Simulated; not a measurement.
## One crystal, many levels of theory: PtS2 (1T monolayer)

Aim: the gap of PtS2 (1T monolayer) at several levels of theory on one structure, with the time that each takes.

Main program and level: unnamed code; density functionals, hybrids and G0W0, plane waves, PAW.

## (1) Set-up

The cell holds 3 atoms: 1 Pt and 2 S. Its edges and angles: a = 3.538 Å, b = 3.538 Å, c = 28.100 Å, α = 90.0°, β = 90.0°, γ = 120.0°. Vacuum lies along c.

The structure was relaxed with PBEsol. The runs that relaxed it are not among those shown. Spin-orbit coupling is left out unless a step names it. The Coulomb interaction is cut off across the vacuum.

The logs state that the PAW files were generated under PBE.

## (2) PBEsol on the 6×6×1 mesh

Levels along a band path and on the mesh show where this functional puts the band edges.

This step: DFT, PBEsol, plane waves, PAW; PAW set soft_1.

The input, input.yaml:

```yaml
crystal:
  lattice:
    - [3.5379929514, 0.0, 0.0]
    - [-1.7689964757, 3.0639917743, 0.0]
    - [0.0, 0.0, 28.1]
  atoms:
    - { symbol: Pt, position: [0.0, 0.0, 0.5] }
    - { symbol: S, position: [0.3333333333, 0.6666666667, 0.5432342629] }
    - { symbol: S, position: [0.6666666667, 0.3333333333, 0.4567657371] }
  periodic: [true, true, false]
kpoints:
  mp_grid: { grid: [6, 6, 1] }
  band_path:
    path:
      - [0, 0, 0]
      - [0.5, 0, 0]
      - [0.3333333333333, 0.3333333333333, 0]
      - [0, 0, 0]
    npoints: 10
hamiltonian:
  xc: pbesol
  pseudopotentials: { kind: paw, paw: { folder: soft_1 }, xc_functional: pbe }
scf:
  occupations: { method: fermi_dirac, width: 0.02 }
  n_extra_bands: 5
output:
  eigenvalues: true
  forces: true
  stress: true
  write_density: true
  write_potential: true
  elf: true
  volumetric_format: npy
```

Command:

```bash
> dft run input.yaml --threads 8 --pin off --max-ram 17510MiB --backend cpu --events-out ev --progress --plain --runs-dir out
```

Numbers of over 12 decimals in the logs are rounded to 6 here.

Log:

```text
scf.n_extra_bands = 5 over 15 filled bands (N_el = 30.0): the run solves 20 bands
Engine: dft, x86_64-unknown-linux-gnu
Pseudopotentials: kind: paw
Pseudopotential: Pt, paw, valence charge 18, recommended cutoff 420 eV (normal), soft_1/Pt.paw
Pseudopotential: S, paw, valence charge 6, recommended cutoff 420 eV (normal), soft_1/S.paw
Functional definition: PBEsol
  exchange = pbesol_x
  correlation = pbesol_c
Crystal: 3 atoms, lattice volume = 304.615 Å³
Basis set: ecut = 420 eV, 5919 PW (Γ), exchange–correlation on 48×48×384 points (8 copies of the dense FFT grid, shifted against one another)
Bands: 20, of which v1, the nominal top of the filled ones, is band 15 counted from 1 (14 counted from 0)
Symmetry: 12 space group operations
Space group: P-3m1 (ITA 164), of the structure as read, at distance tolerance 6.7e-5 Å
k-points: 7 of 36
Non-local potential: Pt, projectors of the file, l = 0: 3, l = 1: 2, l = 2: 2, l = 3: 1
Non-local potential: S, projectors of the file, l = 0: 2, l = 1: 2, l = 2: 1
PAW form: soft (Blöchl's): semilocal exchange-correlation on the pseudo side does not see the compensation charge
PAW frozen core: Pt, regenerated for the run's functional, and the local potential with it (the file was generated under x = pbe(κ = 0.804, μ = 0.219515), c = pbe(β = 0.066725))
PAW frozen core: S, regenerated for the run's functional, and the local potential with it (the file was generated under x = pbe(κ = 0.804, μ = 0.219515), c = pbe(β = 0.066725))
PAW one-centre angular grid: Pt, 590 points (default); XC on 64 Gauss nodes
PAW one-centre angular grid: S, 110 points (default); XC on 64 Gauss nodes
Initial density: superposition of atomic densities (neutral atoms: chi_scale 0, normalization atom)
Initial wavefunctions: pseudopotential atomic-orbital guess
Functional: x = pbesol(κ = 0.804, μ = 0.123457), c = pbesol(β = 0.046)
SCF iter   1: F=—  HF=-14157.734251 eV  |F-HF|=—  |Δ(HF+E_count)|=         —  Δρ=4.31e-2  dr2=6.69e0  ethr=3.10e-3  ⟨swp⟩=17.0  Hψ=1465  notcnv=0
preconditioner: auto → none  [insulator: Δε(μ)=2.006 eV  Ē_g=9.955 eV  σ=0.020 eV  W_gap=1.00  n_scr=16 (ndim 8)  ℏωp=10.0 eV  f_vac=0.776  D(μ)=0.00/eV (n_scr^D=0)  ε∞_Penn≈2.0]
SCF iter   2: F=—  HF=-14158.649881 eV  |F-HF|=—  |Δ(HF+E_count)|=   9.16e-1  Δρ=4.21e-2  dr2=1.08e1  ethr=3.10e-3  ⟨swp⟩=5.4  Hψ=536  notcnv=0  defer=7
SCF iter   3: F=—  HF=-14156.466654 eV  |F-HF|=—  |Δ(HF+E_count)|=    2.18e0  Δρ=1.18e-2  dr2=4.15e-1  ethr=3.10e-3  ⟨swp⟩=4.6  Hψ=453  notcnv=0  defer=6
SCF iter   4: F=—  HF=-14156.389181 eV  |F-HF|=—  |Δ(HF+E_count)|=   7.75e-2  Δρ=2.80e-3  dr2=2.63e-2  ethr=1.38e-3  ⟨swp⟩=3.6  Hψ=349  notcnv=0  defer=7
SCF iter   5: F=—  HF=-14156.383356 eV  |F-HF|=—  |Δ(HF+E_count)|=   5.83e-3  Δρ=5.91e-4  dr2=1.68e-3  ethr=8.77e-5  ⟨swp⟩=4.3  Hψ=360  notcnv=0  defer=7
SCF iter   6: F=—  HF=-14156.382995 eV  |F-HF|=—  |Δ(HF+E_count)|=   3.61e-4  Δρ=8.47e-5  dr2=3.39e-5  ethr=5.61e-6  ⟨swp⟩=3.3  Hψ=279  notcnv=0  defer=7
SCF iter   7: F=—  HF=-14156.383098 eV  |F-HF|=—  |Δ(HF+E_count)|=   1.03e-4  Δρ=2.38e-5  dr2=7.74e-7  ethr=1.13e-7  ⟨swp⟩=3.7  Hψ=320  notcnv=0  defer=7
SCF iter   8: F=-14156.383098 eV  HF=-14156.383098 eV  |F-HF|=1.64e-8  |Δ(HF+E_count)|=   2.12e-7  Δρ=4.14e-6  dr2=4.61e-8  ethr=3.33e-10  ⟨swp⟩=29.7  Hψ=1830  notcnv=0
SCF 1 converged in 8 iterations: F = -14156.383098 eV  dr2 = 4.61e-8
[...]
NSCF: frozen V_eff on 31 k-points
WARN: The output density's exchange-correlation potential varies sharply where the density is thin. Do not read a vacuum level from v_tot or v_xc, or from such a field of the output density. On a cell that repeats whose density bears no net charge and no dipole along the vacuum's axis use v_es (v_loc + v_h of the components); under efield.dipole_correction with no amplitude use v_es + v_field, which holds any externa [...]
SCF converged after 8 iterations
Free energy (F): -14156.383098 eV
Harris-Foulkes:  -14156.383098 eV  (|F-HF|=1.64e-8)
Internal energy: -14156.383098 eV  (E = F + TS)
E sigma→0 (E₀):  -14156.383098 eV
Fermi energy:    -5.320123 eV
--- Per-component energies (eV) ---
  E_band       = -811.131446
  E_kinetic    = 805.934301
  E_local      = -47240.297894  (includes V_loc(G=0)·N_el)
  E_nonlocal   = 275.610852
  E_hartree    = 23061.035664
  E_xc         = -406.389806
  E_vxc        = -435.196836  (∫ρ·V_xc dr)
  E_paw        = -10530.039119  (= ΣΔE_a)
  E_vpaw       = -339.230351  (= ΣTr[D̂ρ^β])
  E_aug_tail   = 0.001110  (compensation charges beyond the density's cutoff)
  E_ewald      = 19877.350865
  E_core_change = 0.410930  (= ΣΔE_core)
  E_smearing   = -0.000000  (= −TS)
  E_closure    = -0.000000  (closes the sum)
  Σ components = -14156.383098   (vs F -14156.383098, Δ=0.00e0)
--- Forces (eV/Å), atoms counted from 1 ---
  atom   1  Pt     0.00000000     0.00000000     0.00000000
  atom   2  S     -0.00000000     0.00000000    -0.00018453
  atom   3  S      0.00000000    -0.00000000     0.00018453
  max |Σ_I F_I| component: 2.71e-20 eV/Å
--- 2D stress c σ (N/m, compression-positive) ---
       -0.037237      -0.000000      -0.000000
       -0.000000      -0.037237      -0.000000
        0.000000       0.000000       0.000000
  P = ½ c Tr σ = -0.0372 N/m
--- Band table (eV; the first three rows and the last of 7) ---
  k-point 0: bands = [... 11 lower, -7.1470, -7.0708, -6.6450, -6.6450, -3.0377, -3.0377, -0.8503 (-0.8507°), -0.6586, ... 1 higher]
  k-point 1: bands = [... 11 lower, -8.1298, -6.6304, -6.5823, -6.3824, -4.2903, -3.4031, -0.1527 (-0.1544°), 0.0095, ... 1 higher]
  k-point 2: bands = [... 11 lower, -8.5499, -7.5573, -7.2632, -6.7990, -4.1618, -3.4387, -0.6923, 1.0324, ... 1 higher]
  k-point 6: bands = [... 11 lower, -8.9543, -8.7066, -7.0982, -7.0982, -4.1765, -4.1765, 0.6040, 2.6434, ... 1 higher]
  ° read free of the cell's end (the report's vacuum.weakly_bound_levels)
```

It took 1.3 s on 8 threads of INTEL XEON PLATINUM 8581C at 2.10GHz (Emerald Rapids), shared host; peak memory 0.63 GiB.

Reading the cycles: dr2 is the Hartree energy of the density residual (eV), the measure of convergence; HF is the Harris–Foulkes estimate of the energy, which meets the free energy F at convergence.

This step gave:

- filled bands: 15
- gap: 1.781 eV
- valence top at: k = (0.167, 0.167, 0.000)
- conduction bottom at: k = (0.250, 0.000, 0.000)
- least direct gap: 1.935 eV
- cell height: 28.1 Å
- thickness between outer atoms: 2.430 Å
- ionisation potential (top face): 6.351 eV
- electron affinity (top face): 4.570 eV

Over mesh and path the gap is 1.781 eV, from k = (0.167, 0.167, 0.000) to k = (0.250, 0.000, 0.000). The least direct gap found is 1.935 eV, at k = (0.200, 0.000, 0.000). On the 6×6×1 mesh alone the same run gives 2.061 eV, so that mesh misses an edge of PBEsol: 2.061 − 1.781 = +0.280 eV. The program's warnings for this run: xc potential rough in thin density.

## (3) PBEsol+SOC on the 9×9×1 mesh

This run has two-component orbitals with spin-orbit coupling.

This step: DFT, PBEsol with spin-orbit coupling, plane waves, PAW; PAW set soft_1.

Changes to input.yaml since step 2:

```diff
@@ -11,3 +11,3 @@
 kpoints:
-  mp_grid: { grid: [6, 6, 1] }
+  mp_grid: { grid: [9, 9, 1] }
   band_path:
@@ -21,6 +21,9 @@
   xc: pbesol
-  pseudopotentials: { kind: paw, paw: { folder: soft_1 }, xc_functional: pbe }
+  pseudopotentials: { kind: paw_fr, paw: { folder: soft_1 }, xc_functional: pbe }
 scf:
-  occupations: { method: fermi_dirac, width: 0.02 }
-  n_extra_bands: 5
+  occupations: { method: fixed }
+  n_extra_bands: 10
+magnetization:
+  noncollinear: true
+  spin_orbit: true
 output:
@@ -29,5 +32 @@
   stress: true
-  write_density: true
-  write_potential: true
-  elf: true
-  volumetric_format: npy
```

Log:

```text
[...]
non-collinear run that drives no moment, with spin-orbit: no starting moment large enough to seed its density (crystal.atoms[].spin), no starting occupations that ask for one, no magnetisation constraint and no magnetic field, so the semilocal B_xc is pinned to zero
Crystal: 3 atoms, lattice volume = 304.615 Å³
Basis set: ecut = 420 eV, 5919 PW (Γ), exchange–correlation on 48×48×384 points (8 copies of the dense FFT grid, shifted against one another)
Bands: 40, of which v1, the nominal top of the filled ones, is band 30 counted from 1 (29 counted from 0)
Symmetry: 12 space group operations + 12 with time reversal
[...]
k-points: 12 of 81
Projection manifold: j_resolved (fully-relativistic pseudo-atomic orbitals)
[...]
--- Forces (eV/Å), atoms counted from 1 ---
  atom   1  Pt    -0.00000000     0.00000000     0.00000000
  atom   2  S     -0.00000000     0.00000000     0.03282654
  atom   3  S      0.00000000    -0.00000000    -0.03282654
  max |Σ_I F_I| component: 1.04e-17 eV/Å
--- 2D stress c σ (N/m, compression-positive) ---
       -0.037552      -0.000000      -0.000000
       -0.000000      -0.037552      -0.000000
        0.000000       0.000000       0.000000
  P = ½ c Tr σ = -0.0376 N/m
--- Band table (eV; the first three rows and the last of 12) ---
  k-point 0: bands = [... 26 lower, -6.7773, -6.7773, -6.5497, -6.5497, -3.1662, -3.1662, -2.8939, -2.8939, ... 6 higher]
  k-point 1: bands = [... 26 lower, -6.6499, -6.6499, -6.3371, -6.3371, -3.7860, -3.7860, -3.2111, -3.2111, ... 6 higher]
  k-point 2: bands = [... 26 lower, -6.5677, -6.5677, -6.3656, -6.3656, -4.5412, -4.5412, -3.4793, -3.4793, ... 6 higher]
  k-point 11: bands = [... 26 lower, -7.1699, -7.1699, -7.0000, -7.0000, -4.1930, -4.1930, -4.1016, -4.1016, ... 6 higher]
  ° read free of the cell's end (the report's vacuum.weakly_bound_levels)
[key lines of the parts left out:]
SCF converged after 9 iterations
Magnetization: |M| = 0.0000 μB,  M = (+0.0000, +0.0000, +0.0000) μB
Free energy (F): -14190.411770 eV
Fermi energy:    -6.309737 eV
```

The job ended after 8.5 s (8 threads; peak memory 1.7 GiB).

This step gave:

```yaml
filled_bands: 30
gap: 1.746 eV
valence_top_at: k = (0.167, 0.167, 0.000)
conduction_bottom_at: k = (0.000, 0.222, 0.000)
least_direct_gap: 1.824 eV
cell_height: 28.1 Å
thickness_between_outer_atoms: 2.430 Å
ionisation_potential_top_face: 6.287 eV
electron_affinity_top_face: 4.541 eV
```

Over mesh and path the gap is 1.746 eV, from k = (0.167, 0.167, 0.000) to k = (0.000, 0.222, 0.000). The least direct gap found is 1.824 eV, at k = (0.000, 0.222, 0.000). On the 9×9×1 mesh alone the same run gives 1.769 eV, so that mesh misses an edge of PBEsol+SOC: 1.769 − 1.746 = +0.023 eV. PBEsol+SOC against PBEsol: 1.746 − 1.781 = −0.035 eV. The runs also differ in mesh (6×6×1 and 9×9×1), and the conduction bottom lies at another k point, so how much of this comes from spin-orbit coupling alone is not known.

## (4) r2SCAN on the 9×9×1 mesh

r2SCAN is a meta-GGA: it depends on the kinetic-energy density as well as on the density and its gradient.

This step: DFT, r2SCAN, plane waves, PAW; PAW set soft_1.

The input, input.yaml:

```yaml
crystal:
  lattice:
    - [3.5379929514, 0.0, 0.0]
    - [-1.7689964757, 3.0639917743, 0.0]
    - [0.0, 0.0, 28.1]
  atoms:
    - { symbol: Pt, position: [0.0, 0.0, 0.5] }
    - { symbol: S, position: [0.3333333333, 0.6666666667, 0.5432342629] }
    - { symbol: S, position: [0.6666666667, 0.3333333333, 0.4567657371] }
  periodic: [true, true, false]
kpoints:
  mp_grid: { grid: [9, 9, 1] }
  band_path:
    path:
      - [0.0, 0.0, 0.0]
      - [0.5, 0.0, 0.0]
      - [0.3333333333, 0.3333333333, 0.0]
      - [0.1666666667, 0.1666666667, 0.0]
      - [0.25, 0.0, 0.0]
      - [0.2, 0.0, 0.0]
    npoints: 1
hamiltonian:
  xc: r2scan
  pseudopotentials: { kind: paw, paw: { folder: soft_1 } }
scf:
  occupations: { method: fixed }
  n_extra_bands: 5
output:
  eigenvalues: true
  forces: true
  stress: true
  write_density: true
  write_potential: true
  elf: true
  volumetric_format: npy
```

Log:

```text
[...]
Crystal: 3 atoms, lattice volume = 304.615 Å³
Basis set: ecut = 500 eV, 7819 PW (Γ), exchange–correlation on 108×108×864 points (64 copies of the dense FFT grid, shifted against one another)
Bands: 20, of which v1, the nominal top of the filled ones, is band 15 counted from 1 (14 counted from 0)
Symmetry: 12 space group operations
[...]
k-points: 12 of 81
[...]
k-point 1: bands = [... 11 lower, -8.0700, -7.0906, -6.8649, -6.6859, -3.7792, -3.2785, -0.0696 (-0.0766°), 0.0753, ... 1 higher]
  k-point 2: bands = [... 11 lower, -8.6914, -6.9844, -6.8994, -6.7671, -4.5785, -3.5264, 0.3472 (0.3463°), 0.6725, ... 1 higher]
  k-point 11: bands = [... 11 lower, -9.3709, -9.0040, -7.4357, -7.4357, -4.2021, -4.2021, 0.8600, 3.0982, ... 1 higher]
  ° read free of the cell's end (the report's vacuum.weakly_bound_levels)
[key lines of the parts left out:]
SCF converged after 8 iterations
Free energy (F): -14351.174168 eV
Fermi energy:    -6.685892 eV
P = ½ c Tr σ = 1.0016 N/m
```

Wall time 2.6 s (8 threads); peak memory 1.3 GiB.

Numbers from this step:

```yaml
gap: 2.054 eV
valence_top_at: k = (0.167, 0.167, 0.000)
conduction_bottom_at: k = (0.250, 0.000, 0.000)
least_direct_gap: 2.189 eV
ionisation_potential_top_face: 6.635 eV
electron_affinity_top_face: 4.582 eV
```

Over mesh and listed points the gap is 2.054 eV, from k = (0.167, 0.167, 0.000) to k = (0.250, 0.000, 0.000). The least direct gap found is 2.189 eV, at k = (0.000, 0.222, 0.000). On the 9×9×1 mesh alone the same run gives 2.107 eV, so that mesh misses an edge of r2SCAN: 2.107 − 2.054 = +0.053 eV. r2SCAN against PBEsol: 2.054 − 1.781 = +0.273 eV. The runs also differ in mesh (6×6×1 and 9×9×1) and plane-wave cutoff (420 eV and 500 eV), so how much of this comes from the functional alone is not known. The program's warnings for this run: xc potential rough in thin density.

## (5) HSE06 on the 6×6×1 mesh

HSE06 mixes in a quarter of exact exchange at short range.

This step: DFT, HSE06, plane waves, PAW; PAW set soft_1.

Changes to input.yaml since step 4:

```diff
@@ -11,3 +11,3 @@
 kpoints:
-  mp_grid: { grid: [9, 9, 1] }
+  mp_grid: { grid: [6, 6, 1] }
   band_path:
@@ -22,3 +22,3 @@
 hamiltonian:
-  xc: r2scan
+  xc: hse06
   pseudopotentials: { kind: paw, paw: { folder: soft_1 } }
@@ -27,6 +27,5 @@
   n_extra_bands: 5
+  convergence: { dr2_threshold: 1.0e-10 }
 output:
   eigenvalues: true
-  forces: true
-  stress: true
   write_density: true
```

Log:

```text
[...]
davidson cushion auto → on  (no smearing: the cushion is to keep the highest requested band from converging to the state above it; pin scf.eigensolver.cushion to override)
Crystal: 3 atoms, lattice volume = 304.615 Å³
Basis set: ecut = 420 eV, 5919 PW (Γ)
Bands: 20, of which v1, the nominal top of the filled ones, is band 15 counted from 1 (14 counted from 0)
Symmetry: 12 space group operations
[...]
k-points: 7 of 36
[...]
k-point 0: bands = [... 11 lower, -8.1199, -7.6342, -7.1797, -7.1797, -2.7388, -2.7388, -0.6489, -0.4046, ... 1 higher]
  k-point 1: bands = [... 11 lower, -9.0593, -7.2144, -7.2007, -7.1652, -4.0608, -3.0941, -0.0438, 0.0893, ... 1 higher]
  k-point 2: bands = [... 11 lower, -9.5776, -8.3900, -8.0548, -7.5362, -3.9198, -3.1168, -0.1604, 1.3501, ... 1 higher]
  k-point 6: bands = [... 11 lower, -10.3190, -9.4204, -8.0844, -8.0844, -3.8797, -3.8797, 1.3138, 3.1468, ... 1 higher]
  the weakly bound empty levels are not read free of the cell's end (exact_exchange)
[key lines of the parts left out:]
Free energy (F): -14333.139265 eV
Fermi energy:    -7.015288 eV
```

It took 25 s on 8 threads; peak memory 3.7 GiB.

Numbers from this step:

```
gap                             : 2.671 eV
valence top at                  : k = (0.167, 0.167, 0.000)
conduction bottom at            : k = (0.250, 0.000, 0.000)
least direct gap                : 2.830 eV
ionisation potential (top face) : 7.015 eV
electron affinity (top face)    : 4.344 eV
exact-exchange fraction         : 0.25
```

Over mesh and listed points the gap is 2.671 eV, from k = (0.167, 0.167, 0.000) to k = (0.250, 0.000, 0.000). The least direct gap found is 2.830 eV, at k = (0.250, 0.000, 0.000). On the 6×6×1 mesh alone the same run gives 2.955 eV, so that mesh misses an edge of HSE06: 2.955 − 2.671 = +0.284 eV. HSE06 against PBEsol: 2.671 − 1.781 = +0.890 eV, with the same mesh, files and cutoff, and both edges at the same k points. The program's warnings for this run: xc potential rough in thin density.

## (6) PBE0 on the 6×6×1 mesh

PBE0 mixes in a quarter of exact exchange at all distances.

This step: DFT, PBE0, plane waves, PAW; PAW set soft_1.

Changes to input.yaml since step 5:

```diff
@@ -22,3 +22,3 @@
 hamiltonian:
-  xc: hse06
+  xc: pbe0
   pseudopotentials: { kind: paw, paw: { folder: soft_1 } }
@@ -27,8 +27,3 @@
   n_extra_bands: 5
-  convergence: { dr2_threshold: 1.0e-10 }
 output:
   eigenvalues: true
-  write_density: true
-  write_potential: true
-  elf: true
-  volumetric_format: npy
```

Log:

```text
[...]
Crystal: 3 atoms, lattice volume = 304.615 Å³
Basis set: ecut = 420 eV, 5919 PW (Γ)
Bands: 20, of which v1, the nominal top of the filled ones, is band 15 counted from 1 (14 counted from 0)
Symmetry: 12 space group operations
[...]
k-points: 7 of 36
[...]
SCF iter   7: F=-14329.924835 eV  HF=-14329.924854 eV  |F-HF|=1.94e-5  |Δ(HF+E_count)|=   9.13e-5  Δρ=7.66e-5  dr2=2.41e-5  ethr=1.87e-6  ⟨swp⟩=4.6  Hψ=415  notcnv=0  defer=2
[...]
k-point 0: bands = [... 11 lower, -8.5302, -8.0240, -7.5381, -7.5381, -2.3846, -2.3846, -0.3884, -0.1723, ... 1 higher]
  k-point 1: bands = [... 11 lower, -9.4672, -7.5763, -7.5735, -7.5351, -3.7337, -2.7436, 0.1883, 0.2960, ... 1 higher]
  k-point 2: bands = [... 11 lower, -9.9913, -8.7795, -8.4339, -7.9115, -3.5774, -2.7591, 0.1994, 1.5802, ... 1 higher]
  k-point 6: bands = [... 11 lower, -10.7431, -9.8011, -8.4803, -8.4803, -3.5255, -3.5255, 1.6960, 3.5118, ... 1 higher]
  the weakly bound empty levels are not read free of the cell's end (exact_exchange)
[key lines of the parts left out:]
Free energy (F): -14330.724264 eV
Fermi energy:    -7.378825 eV
```

Elapsed: 26 s, on 8 threads; peak memory 3.8 GiB.

This step gave:

| Item | Value |
| --- | --- |
| gap | 3.345 eV |
| valence top at | k = (0.167, 0.167, 0.000) |
| conduction bottom at | k = (0.250, 0.000, 0.000) |
| least direct gap | 3.496 eV |
| ionisation potential (top face) | 7.379 eV |
| electron affinity (top face) | 4.034 eV |
| exact-exchange fraction | 0.25 |

Over mesh and listed points the gap is 3.345 eV, from k = (0.167, 0.167, 0.000) to k = (0.250, 0.000, 0.000). The least direct gap found is 3.496 eV, at k = (0.250, 0.000, 0.000). On the 6×6×1 mesh alone the same run gives 3.645 eV, so that mesh misses an edge of PBE0: 3.645 − 3.345 = +0.300 eV. PBE0 against HSE06: 3.345 − 2.671 = +0.674 eV, with the same mesh, files and cutoff, and both edges at the same k points.

(Part 1 of 2 ends here.)

[Paths, hosts, dates, memory and timing lines, banners, echoed tables and standing remarks are left out of the program output.]

[Logs are printed without paths, hosts, clocks, repeated set-up lines and the standing remarks that a program may print on its own settings, such as how far it seeks lower states.]

[Runs of the session that timed out or met a known fault of the program may be left out.]

[Cells called generated may have been cut or substituted from an entry of the Crystallography Open Database or the Materials Project.]

[Hosts, paths, dates, database ids (printed as entryN), source tags and the programs' standing remarks are cut or masked in the printed files.]
